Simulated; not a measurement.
# Quasiparticle gap of WSi2N4/WSi2N4 (MoSi2N4 type multilayer), part 2 of 3

How far does one-shot GW move the PBEsol gap of WSi2N4/WSi2N4 (MoSi2N4 type multilayer)?

PBEsol, then G0W0 on it, plane waves, PAW. Known limits of the many-body steps: not at the basis limit; coarse mesh for a sheet; no spin-orbit coupling.

So far: The structure; Relaxing the structure.

### 3. The PBEsol band structure

The cheap functional maps the bands first; the places of the edges decide which points the dearer methods must see.

This step: DFT, PBEsol, plane waves, PAW; PAW set soft_1.

The cell differs from the one that the last finished run ended in (c 61.400 → 56.300 Å).

Input file input.yaml:

```yaml
crystal:
  lattice:
    - [2.8846045649, 0.0, 0.0]
    - [-1.4423022824, 2.4981408331, 0.0]
    - [0.0, 0.0, 56.3]
  atoms:
    - { symbol: W, position: [0.0, 0.0, 0.4146909965] }
    - { symbol: "N", position: [0.3333333333, 0.6666666667, 0.4367318954] }
    - { symbol: "N", position: [0.3333333333, 0.6666666667, 0.3926288742] }
    - { symbol: Si, position: [0.3333333333, 0.6666666667, 0.4675196504] }
    - { symbol: Si, position: [0.3333333333, 0.6666666667, 0.3618092431] }
    - { symbol: "N", position: [0.6666666667, 0.3333333333, 0.4763229535] }
    - { symbol: "N", position: [0.6666666667, 0.3333333333, 0.3528021674] }
    - { symbol: W, position: [0.0, 0.0, 0.5853090035] }
    - { symbol: "N", position: [0.6666666667, 0.3333333333, 0.6073711258] }
    - { symbol: "N", position: [0.6666666667, 0.3333333333, 0.5632681046] }
    - { symbol: Si, position: [0.6666666667, 0.3333333333, 0.6381907569] }
    - { symbol: Si, position: [0.6666666667, 0.3333333333, 0.5324803496] }
    - { symbol: "N", position: [0.3333333333, 0.6666666667, 0.6471978326] }
    - { symbol: "N", position: [0.3333333333, 0.6666666667, 0.5236770465] }
  periodic: [true, true, false]
kpoints:
  mp_grid: { grid: [9, 9, 1] }
  band_path:
    path:
      - [0, 0, 0]
      - [0.5, 0, 0]
      - [0.3333333333333, 0.3333333333333, 0]
      - [0, 0, 0]
    npoints: 10
hamiltonian:
  xc: pbesol
  pseudopotentials: { kind: paw, paw: { folder: soft_1 }, xc_functional: pbe }
scf:
  occupations: { method: fermi_dirac, width: 0.02 }
  n_extra_bands: 8
output:
  eigenvalues: true
  forces: true
  stress: true
  write_density: true
  write_potential: true
  elf: true
  volumetric_format: npy
```

Launch:

```
$ dft run input.yaml --threads 2 --pin off --max-ram 92160MiB --backend cuda --events-out ev --progress --plain --runs-dir out --devices 1 --max-vram 13GiB
```

Numbers of over 12 decimals in the logs are rounded to 6 here.

The program printed:

```text
[...]
GPUs: using 1 of 1 available (devices: 1).
[...]
GPU FFT provider: cuFFT
GPU libraries: cuBLAS 13.8.2, cuFFT 12.4.0, cuSOLVER 12.3.4
Crystal: 14 atoms, lattice volume = 405.706 Å³
Basis set: ecut = 420 eV, 7917 PW (Γ), exchange–correlation on 40×40×768 points (8 copies of the dense FFT grid, shifted against one another)
Bands: 50, of which v1, the nominal top of the filled ones, is band 42 counted from 1 (41 counted from 0)
Symmetry: 12 space group operations
[...]
k-points: 12 of 81
[...]
GPU buffer pool allocated for 153600 grid points (all kernels)
[...]
SCF iter   1: F=—  HF=-26058.046591 eV  |F-HF|=—  |Δ(HF+E_count)|=         —  Δρ=1.04e-1  dr2=4.72e1  ethr=3.10e-3  ⟨swp⟩=14.8  Hψ=4913  notcnv=0
[...]
SCF iter  12: F=-26044.134354 eV  HF=-26044.134354 eV  |F-HF|=5.95e-9  |Δ(HF+E_count)|=   2.58e-9  Δρ=1.76e-6  dr2=1.39e-8  ethr=1.19e-10  ⟨swp⟩=34.8  Hψ=8792  notcnv=0
SCF 1 converged in 12 iterations: F = -26044.134354 eV  dr2 = 1.39e-8
[...]
NSCF: frozen V_eff on 31 k-points
WARN: The output density's exchange-correlation potential varies sharply where the density is thin. Do not read a vacuum level from v_tot or v_xc, or from such a field of the output density. On a cell that repeats whose density bears no net charge and no dipole along the vacuum's axis use v_es (v_loc + v_h of the components); under efield.dipole_correction with no amplitude use v_es + v_field, which holds any externa [...]
SCF converged after 12 iterations
Free energy (F): -26044.134354 eV
[...]
Internal energy: -26044.134354 eV  (E = F + TS)
E sigma→0 (E₀):  -26044.134354 eV
Fermi energy:    -4.107343 eV
[...]
--- Forces (eV/Å), atoms counted from 1 ---
  atom   1  W     -0.00000000     0.00000000    -0.03937320
  atom   2  N      0.00000000    -0.00000000     0.00435296
  atom   3  N      0.00000000    -0.00000000    -0.02137502
  atom   4  Si     0.00000000    -0.00000000    -0.00314964
  atom   5  Si     0.00000000    -0.00000000    -0.08714666
  atom   6  N     -0.00000000     0.00000000     0.00338951
  atom   7  N     -0.00000000     0.00000000    -0.03735544
  atom   8  W      0.00000000    -0.00000000     0.03937320
  atom   9  N     -0.00000000     0.00000000     0.02137502
  atom  10  N     -0.00000000     0.00000000    -0.00435296
  atom  11  Si    -0.00000000     0.00000000     0.08714666
  atom  12  Si    -0.00000000     0.00000000     0.00314964
  atom  13  N      0.00000000    -0.00000000     0.03735544
  atom  14  N      0.00000000    -0.00000000    -0.00338951
  max |Σ_I F_I| component: 1.30e-16 eV/Å
--- 2D stress c σ (N/m, compression-positive) ---
        7.410021      -0.000000       0.000000
       -0.000000       7.410021       0.000000
        0.000000       0.000000       0.000000
  P = ½ c Tr σ = 7.4100 N/m
--- Band table (eV; the first three rows and the last of 12) ---
  k-point 0: bands = [... 38 lower, -8.0569, -7.3993, -5.2073, -5.0867, -2.2200, -2.2200, -2.2183, -2.2183, ... 4 higher]
  k-point 1: bands = [... 38 lower, -7.7984, -7.3802, -5.4847, -5.4360, -2.4482, -2.3525, -2.2161, -2.2154, ... 4 higher]
  k-point 2: bands = [... 38 lower, -7.9379, -7.4719, -6.2976, -6.2760, -2.2936, -2.1762, -2.1186, -2.1164, ... 4 higher]
  k-point 11: bands = [... 38 lower, -7.7937, -7.7937, -5.5334, -5.5334, -3.1017, -3.0988, -0.3760, -0.3760, ... 4 higher]
```

Wall time 9.9 s (1 × NVIDIA H100 80GB HBM3 (shared by 6 runs) with 2 threads of AMD EPYC 7R13 (Zen 3), shared host); peak memory 1.1 GiB; 10 s of CPU time.

Numbers from this step:

| Property | Result |
| --- | --- |
| filled bands | 42 |
| gap | 1.985 eV |
| valence top at | Γ |
| conduction bottom at | K |
| least direct gap | 2.432 eV |
| cell height | 56.3 Å |
| thickness between outer atoms | 16.57 Å |
| ionisation potential (top face) | 5.086 eV |
| electron affinity (top face) | 3.101 eV |

The gap is indirect, with the least direct gap 0.45 eV higher.

The electronic bands at the labelled points (eV, zero at the top of the highest nominally filled band):

```tsv
point	band 39	band 40	band 41	band 42	band 43	band 44	band 45	band 46
Γ	-2.97	-2.31	-0.12	0.00	2.87	2.87	2.87	2.87
halfway	-2.86	-2.39	-1.39	-1.35	2.85	2.97	3.03	3.04
M	-2.47	-2.31	-1.44	-1.41	2.05	2.08	2.59	2.61
halfway	-2.57	-2.50	-0.98	-0.95	2.97	2.97	3.44	3.47
K	-2.71	-2.71	-0.45	-0.45	1.99	1.99	4.71	4.71
halfway	-2.83	-2.54	-1.55	-1.53	2.87	2.94	3.43	3.44
Γ	-2.97	-2.31	-0.12	0.00	2.87	2.87	2.87	2.87
```

Valence density in the ca plane at fractional y = 0.333, with atoms of N and Si within 0.2 Å of it. It is the smooth field of the valence electrons, not physical close to the nuclei.

Ten steps, logarithmic in the rise over the least value, from '0' (0.0 e/Å³) to '9' (3.5 e/Å³), each cell a mean:
```
00000000000246776533444555444335677642235555
00000000001358997532234454432235899853234444
00000000001369998532233444332236899853234434
00000000001358997532334454433235799753234544
00000000000246776433455565544345677532235655
00000000000124555445566676665444555422245665
00000000000123444445666777666544444321245664
00000000000124555444566676665444565422245665
```
Columns run along c (16.0 Å, from fractional 0.26 to 0.55 of the cell), rows up along a (2.9 Å). Atoms in or near the plane, at fractional coordinates: N at (0.48, 0.67), N at (0.35, 0.67), Si at (0.53, 0.67).

ELF in the ca plane at fractional y = 0.333, with atoms of N and Si within 0.2 Å of it. It is the smooth field of the valence electrons, not physical close to the nuclei.

Values, 5 rows by 16 columns, each cell a mean:
```
0.21 0.26 0.76 0.61 0.18 0.47 0.47 0.74 0.35 0.58 0.71 0.37 0.46 0.10 0.00 0.00
0.07 0.29 0.42 0.73 0.11 0.23 0.63 0.43 0.42 0.49 0.63 0.40 0.18 0.05 0.00 0.00
0.21 0.26 0.76 0.61 0.18 0.47 0.47 0.74 0.35 0.58 0.71 0.37 0.46 0.10 0.00 0.00
0.59 0.33 0.48 0.21 0.34 0.70 0.26 0.28 0.29 0.25 0.23 0.47 0.67 0.27 0.02 0.00
0.59 0.33 0.48 0.21 0.34 0.70 0.26 0.28 0.29 0.25 0.23 0.47 0.67 0.27 0.02 0.00
```
Columns run along c (16.0 Å, from fractional 0.43 to 0.72 of the cell), rows up along a (2.9 Å). Atoms in or near the plane, at fractional coordinates: N at (0.48, 0.67), N at (0.61, 0.67), N at (0.56, 0.67), Si at (0.64, 0.67), Si at (0.53, 0.67).

### 4. One-shot GW

G0W0 replaces the xc potential by the self-energy, built once from these orbitals. Only a window of levels is corrected, while the sums run over the empty bands that the input names. This step takes PAW set soft_1 files.

This step: G0W0 on PBEsol, plane waves, PAW; PAW set soft_1.

input.yaml, as its differences from that of step 3:

```diff
@@ -23,9 +23,2 @@
   mp_grid: { grid: [9, 9, 1] }
-  band_path:
-    path:
-      - [0, 0, 0]
-      - [0.5, 0, 0]
-      - [0.3333333333333, 0.3333333333333, 0]
-      - [0, 0, 0]
-    npoints: 10
 hamiltonian:
@@ -34,11 +27,9 @@
 scf:
-  occupations: { method: fermi_dirac, width: 0.02 }
-  n_extra_bands: 8
-output:
-  eigenvalues: true
-  forces: true
-  stress: true
-  write_density: true
-  write_potential: true
-  elf: true
-  volumetric_format: npy
+  occupations: { method: fixed }
+  convergence: { dr2_threshold: 1.0e-10 }
+gw:
+  n_empty_bands: 482
+  ecut_chi: 65.0
+  qp_bands: [v4, c4]
+  qp_kpoints: band_edges
+  screening: { model: contour_deformation }
```

The program printed:

```text
GPUs: using 1 of 1 available (devices: 1).
[...]
GPU FFT provider: cuFFT
GPU libraries: cuBLAS 13.8.2, cuFFT 12.4.0, cuSOLVER 12.3.4
Crystal: 14 atoms, lattice volume = 405.706 Å³
Basis set: ecut = 420 eV, 7917 PW (Γ)
Bands: 56, of which v1, the nominal top of the filled ones, is band 42 counted from 1 (41 counted from 0)
Symmetry: 12 space group operations
[...]
k-points: 12 of 81
[...]
GPU buffer pool allocated for 153600 grid points (all kernels)
[...]
SCF iter   1: F=—  HF=-26058.040651 eV  |F-HF|=—  |Δ(HF+E_count)|=         —  Δρ=1.04e-1  dr2=4.72e1  ethr=3.10e-3  ⟨swp⟩=7.8  Hψ=4054  notcnv=0  defer=133
[...]
SCF iter  15: F=-26044.134346 eV  HF=-26044.134346 eV  |F-HF|=2.29e-10  |Δ(HF+E_count)|=  5.49e-10  Δρ=6.60e-8  dr2=2.75e-11  ethr=1.00e-12  ⟨swp⟩=28.5  Hψ=5496  notcnv=0
SCF 1 converged in 15 iterations: F = -26044.134346 eV  dr2 = 2.75e-11
[...]
the band table was solved once the SCF had ended and its energy, with any forces and stress, was formed, with the checks that follow a solve (4153 applications of the Hamiltonian). They found nothing against the state; the energy, forces and stress were not computed again (output.eigenvalues in the input reference)
[...]
G₀W₀ screening: q 1/12
[... further progress lines ...]
[...]
SCF converged after 15 iterations
Free energy (F): -26044.134346 eV
[...]
Internal energy: -26044.134346 eV  (E = F + TS)
E sigma→0 (E₀):  -26044.134346 eV
Fermi energy:    -5.086536 eV
[...]
--- Band table (eV; the first three rows and the last of 12) ---
  k-point 0: bands = [... 38 lower, -8.0568, -7.3992, -5.2072, -5.0865, -2.2198, -2.2198, -2.2181, -2.2181, ... 10 higher]
  k-point 1: bands = [... 38 lower, -7.7983, -7.3801, -5.4845, -5.4358, -2.4481, -2.3523, -2.2159, -2.2153, ... 10 higher]
  k-point 2: bands = [... 38 lower, -7.9377, -7.4718, -6.2974, -6.2758, -2.2935, -2.1760, -2.1184, -2.1163, ... 10 higher]
  k-point 11: bands = [... 38 lower, -7.7936, -7.7936, -5.5332, -5.5332, -3.1015, -3.0986, -0.3758, -0.3758, ... 10 higher]
  ° read free of the cell's end (the report's vacuum.weakly_bound_levels)
--- G₀W₀: contour deformation, 6 samples at zero and on the imaginary axis and 2 off it, 81 q-points, 482 empty bands' worth ---
  eigenvalues of the whole cell's RPA ε∞ on this k-mesh (on a slab, of 1 + 4πα/V) = 1.2713, 3.5583, 3.5583; static W/v taken at q = 0 is 0.413927
  bands read: the sum over 524 bands ends inside a degenerate multiplet in 2 slots, whose members it reads at an even weight; the widest, k=0: bands 524 to 525 (counted from 1) at 1/2 each
  gw.qp_kpoints: band_edges: 9 of 12 stored k-points solved, in 1 pass; an edge of the gap read off the rows below is read off those points alone
    valence top: of the k-points left out ik 7 came nearest to being solved in a further pass, in band 42 (counted from 1, as in the quasiparticle table): it holds the edge there only if its correction is more favourable than any solved in that band by at least 1.360 eV; those differ by 0.222 eV
    conduction bottom: of the k-points left out ik 6 came nearest to being solved in a further pass, in band 43 (counted from 1, as in the quasiparticle table): it holds the edge there only if its correction is more favourable than any solved in that band by at least 0.896 eV; those differ by 0.148 eV
    ik  band        ε_KS         Σx   Σc(E_QP)       V_xc       Z   E_QP_lin       E_QP  E_QP is
     0    39     -8.0568   -22.2730     3.1789   -19.1033  0.7645    -8.0475    -8.0475  root
     0    40     -7.3992   -21.6966     3.5746   -17.8347  0.7743    -7.6877    -7.6865  root
     0    41     -5.2072   -20.6512     1.1322   -19.6390  0.7827    -5.0873    -5.0871  root
     0    42     -5.0865   -20.8145     1.2124   -19.7339  0.7832    -4.9550    -4.9547  root
     0    43     -2.2198   -15.1819    -3.7159   -19.9789  0.7765    -1.1197    -1.1388  root
     0    44     -2.2198   -15.1819    -3.7159   -19.9789  0.7765    -1.1197    -1.1388  root
     0    45     -2.2181   -15.1917    -3.7144   -19.9873  0.7764    -1.1178    -1.1370  root
     0    46     -2.2181   -15.1917    -3.7144   -19.9873  0.7764    -1.1178    -1.1370  root
     1    39     -7.7983   -21.9220     3.5602   -18.1676  0.7706    -7.9930    -7.9925  root
     1    40     -7.3801   -21.8742     3.6034   -18.0060  0.7740    -7.6458    -7.6449  root
     1    41     -5.4845   -20.7722     1.3724   -19.4916  0.7803    -5.3929    -5.3928  root
     1    42     -5.4358   -20.8041     1.4015   -19.4974  0.7807    -5.3412    -5.3411  root
     1    43     -2.4481   -14.1687    -3.7602   -18.9530  0.7858    -1.4084    -1.4241  root
     1    44     -2.3523   -14.3824    -3.7312   -19.1565  0.7836    -1.2926    -1.3095  root
     1    45     -2.2159   -15.3055    -3.7589   -20.1389  0.7769    -1.1226    -1.1415  root
     1    46     -2.2153   -15.3108    -3.7580   -20.1433  0.7769    -1.1219    -1.1408  root
     2    39     -7.9377   -21.5551     3.6322   -17.6133  0.7689    -8.2488    -8.2473  root
     2    40     -7.4718   -21.8039     3.5958   -17.9082  0.7728    -7.7730    -7.7717  root
     2    41     -6.2974   -20.3657     1.6355   -18.7480  0.7751    -6.2796    -6.2796  root
     2    42     -6.2758   -20.4026     1.6559   -18.7637  0.7754    -6.2588    -6.2588  root
     2    43     -2.2935   -14.1288    -3.8514   -18.9917  0.7856    -1.2660    -1.2820  root
     2    44     -2.1760   -14.4265    -3.8242   -19.2866  0.7828    -1.1225    -1.1402  root
     2    45     -2.1184   -15.6353    -3.9474   -20.6434  0.7774    -1.0391    -1.0579  root
     2    46     -2.1163   -15.6408    -3.9478   -20.6497  0.7774    -1.0362    -1.0551  root
     3    39     -7.8673   -21.3044     3.6064   -17.2977  0.7683    -8.2702    -8.2676  root
     3    40     -7.4491   -21.6142     3.5715   -17.6938  0.7722    -7.7998    -7.7980  root
     3    41     -6.7082   -20.0405     1.8160   -18.1703  0.7744    -6.7625    -6.7624  root
     3    42     -6.6118   -20.3298     1.9549   -18.3129  0.7753    -6.6737    -6.6737  root
     3    43     -2.3158    -9.4726    -4.3107   -14.7559  0.8064    -1.3302    -1.3433  root
     3    44     -2.1248    -9.9390    -4.2390   -15.2143  0.8004    -1.0719    -1.0886  root
     3    45     -2.1061   -11.3619    -4.1706   -16.5668  0.7940    -1.0545    -1.0719  root
     3    46     -1.9396   -11.5793    -4.2514   -16.8635  0.7941    -0.8896    -0.9070  root
     4    39     -7.6108   -22.1018     3.4600   -18.6024  0.7657    -7.6502    -7.6502  root
     4    40     -7.3871   -21.6200     3.6549   -17.5697  0.7724    -7.7848    -7.7825  root
     4    41     -6.5619   -19.9926     1.8340   -18.0897  0.7793    -6.6307    -6.6306  root
     4    42     -6.5163   -20.1676     1.8983   -18.1997  0.7791    -6.5859    -6.5858  root
     4    43     -2.9603    -8.4438    -4.1829   -13.5596  0.8126    -2.0162    -2.0275  root
     4    44     -2.8648    -8.4714    -4.1592   -13.5890  0.8112    -1.8941    -1.9065  root
     4    45     -2.4390    -8.4049    -4.2777   -13.7013  0.8088    -1.4057    -1.4203  root
     4    46     -2.3422    -8.4306    -4.3009   -13.7581  0.8091    -1.3009    -1.3156  root
[...]
10    43     -2.4444   -16.9182    -3.6115   -21.5163  0.7782    -1.4426    -1.4578  root
    10    44     -2.4365   -16.9457    -3.6064   -21.5415  0.7780    -1.4318    -1.4472  root
    10    45     -0.9153    -9.6490    -4.6302   -15.3490  0.7915     0.1759     0.1546  root
    10    46     -0.8769    -9.4650    -4.5879   -15.1391  0.7902     0.2323     0.2094  root
    11    39     -7.7936   -21.1858     3.4884   -17.1747  0.7693    -8.3207    -8.3162  root
    11    40     -7.7936   -21.1858     3.4884   -17.1747  0.7693    -8.3207    -8.3162  root
    11    41     -5.5332   -20.7171     1.1966   -19.6730  0.7833    -5.3809    -5.3806  root
    11    42     -5.5332   -20.7171     1.1966   -19.6730  0.7833    -5.3809    -5.3806  root
    11    43     -3.1015   -16.6925    -3.2437   -20.8758  0.7849    -2.1507    -2.1618  root
    11    44     -3.0986   -16.7295    -3.2440   -20.9134  0.7847    -2.1476    -2.1588  root
    11    45     -0.3758   -15.1142    -4.9325   -21.0901  0.7612     0.6985     0.6677  root
    11    46     -0.3758   -15.1142    -4.9325   -21.0901  0.7612     0.6985     0.6677  root
```

Run time: 2.2 min. Hardware: 1 × NVIDIA H100 80GB HBM3 (shared by 6 runs) with 2 threads; peak memory 2.7 GiB.

Numbers from this step:

- bands summed: 524
- plane waves in the screening matrix: 429
- q-points in the mesh: 81
- G0W0 gap on the mesh: 2.793 eV
- k of the valence top: 0, 0, 0
- k of the conduction bottom: 0.3333, 0.3333, 0
- starting gap on the mesh: 1.985 eV
- Z at the valence top: 0.7832
- Z at the conduction bottom: 0.7849
- least direct G0W0 gap on the computed points: 3.219 eV

The gap on the mesh goes from 1.99 eV to 2.79 eV, a correction of +0.81 eV. Between the two edge states, bare exchange in place of the xc potential would open the gap by 5.26 eV, and correlation takes back 4.46 eV.

Limits: finite bands, cutoff and mesh; coarse mesh for a sheet; no spin-orbit coupling. v1 is the top filled band, c1 the lowest empty one. The levels before and after the correction (eV, zero at the valence-band top of each column):

```tsv
	conduction bottom	valence top
Kohn-Sham	1.99	0.00
G0W0	2.79	0.00
```

```tsv
	level	occupation	energy (eV)
Kohn-Sham	Γ v3	2	-2.313
Kohn-Sham	Γ v2	2	-0.121
Kohn-Sham	Γ v1	2	0.000
Kohn-Sham	Γ c1-c3	0	2.867
Kohn-Sham	(0.333 0.333 0) v3	2	-2.707
Kohn-Sham	(0.333 0.333 0) v2-v1	2	-0.447
Kohn-Sham	(0.333 0.333 0) c1-c2	0	1.985
Kohn-Sham	(0.333 0.333 0) c3	0	4.711
G0W0	Γ v3	2	-2.732
G0W0	Γ v2	2	-0.132
G0W0	Γ v1	2	0.000
G0W0	Γ c1-c3	0	3.816
G0W0	(0.333 0.333 0) v3	2	-3.361
G0W0	(0.333 0.333 0) v2-v1	2	-0.426
G0W0	(0.333 0.333 0) c1-c2	0	2.793
G0W0	(0.333 0.333 0) c3	0	5.622
```

The parts of the quasiparticle energy at the two band edges (eV; QP = start + Σx + Σc − Vxc):

```tsv
run	edge	start	Σx	Σc	Vxc	Z	QP
G0W0	valence top	-5.09	-20.81	1.21	-19.73	0.78	-4.95
G0W0	conduction bottom	-3.10	-16.69	-3.24	-20.88	0.78	-2.16
```

(Part 2 of 3 ends here.)

[Paths, hosts, dates, memory and timing lines, banners, echoed tables and standing remarks are left out of the program output.]

[Logs are printed without paths, hosts, clocks, repeated set-up lines and the standing remarks that a program may print on its own settings, such as how far it seeks lower states.]

[Runs of the session that timed out or met a known fault of the program may be left out.]

[Cells called generated may have been cut or substituted from an entry of the Crystallography Open Database or the Materials Project.]

[Hosts, paths, dates, database ids (printed as entryN), source tags and the programs' standing remarks are cut or masked in the printed files.]
